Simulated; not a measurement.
Entries from a set of simulations; values are calculated unless marked as measured.

**Screened interactions in Tl2AuF6 (started from the K2PtCl6 type) (Fm-3m)**

Symmetry: Fm-3m, No. 225, cubic system. The conventional cell has a = 8.550 Å, b = 8.550 Å, c = 8.550 Å, α = 90.00°, β = 90.00°, γ = 90.00°. Nearest to Tl lie 12 F at 3.03 Å. Nearest to Au lie 6 F at 2.01 Å. Nearest to F lie 1 Au at 2.01 Å. Farther neighbours and most contacts between anions are not listed.

| Quantity | Value |
| --- | --- |
| method | DFT, PBEsol, plane waves, PAW (and 1 further level or step) |
| program | unnamed code |
| settings of one run | cutoff 420 eV, 8×8×8 k-mesh, smearing width 0.08 eV, default PAW, coordination {"Au": "octahedral"}, magnetic state non-magnetic by constraint |
| cost | 2 runs, 2.4 min in all on 4 threads of Arm Neoverse V1, shared host (the runs of this entry) |
| notes | The structure was built from a prototype and need not be the compound’s stable phase. This run has no spin polarisation although its electron count is odd. The structure was relaxed with PBEsol. The structure type comes from a generator and need not be one that this composition takes. Limits: no spin-orbit coupling. The bands cross the Fermi level under this constraint, which need not be the crystal’s state: magnetic order, correlation or a lattice distortion may open a gap. Spin-orbit coupling, which is strong for atoms this heavy, is left out. |
| Au eg | U 4.08 eV, U′ 3.34 eV, J 0.37 eV, bare V 10.9 eV |
| method | constrained RPA on non-magnetic PBEsol, 4×4×4 mesh, static; search for lower states off |

For Au eg, screening cuts the on-site interaction from 10.86 eV to 4.08 eV. U − 2J differs from U′ by +0.00 eV, so the Kanamori relation holds well.

[Runs of the session that timed out or met a known fault of the program may be left out.]

[Hosts, paths, dates, database ids (printed as entryN), source tags and the programs' standing remarks are cut or masked in the printed files.]
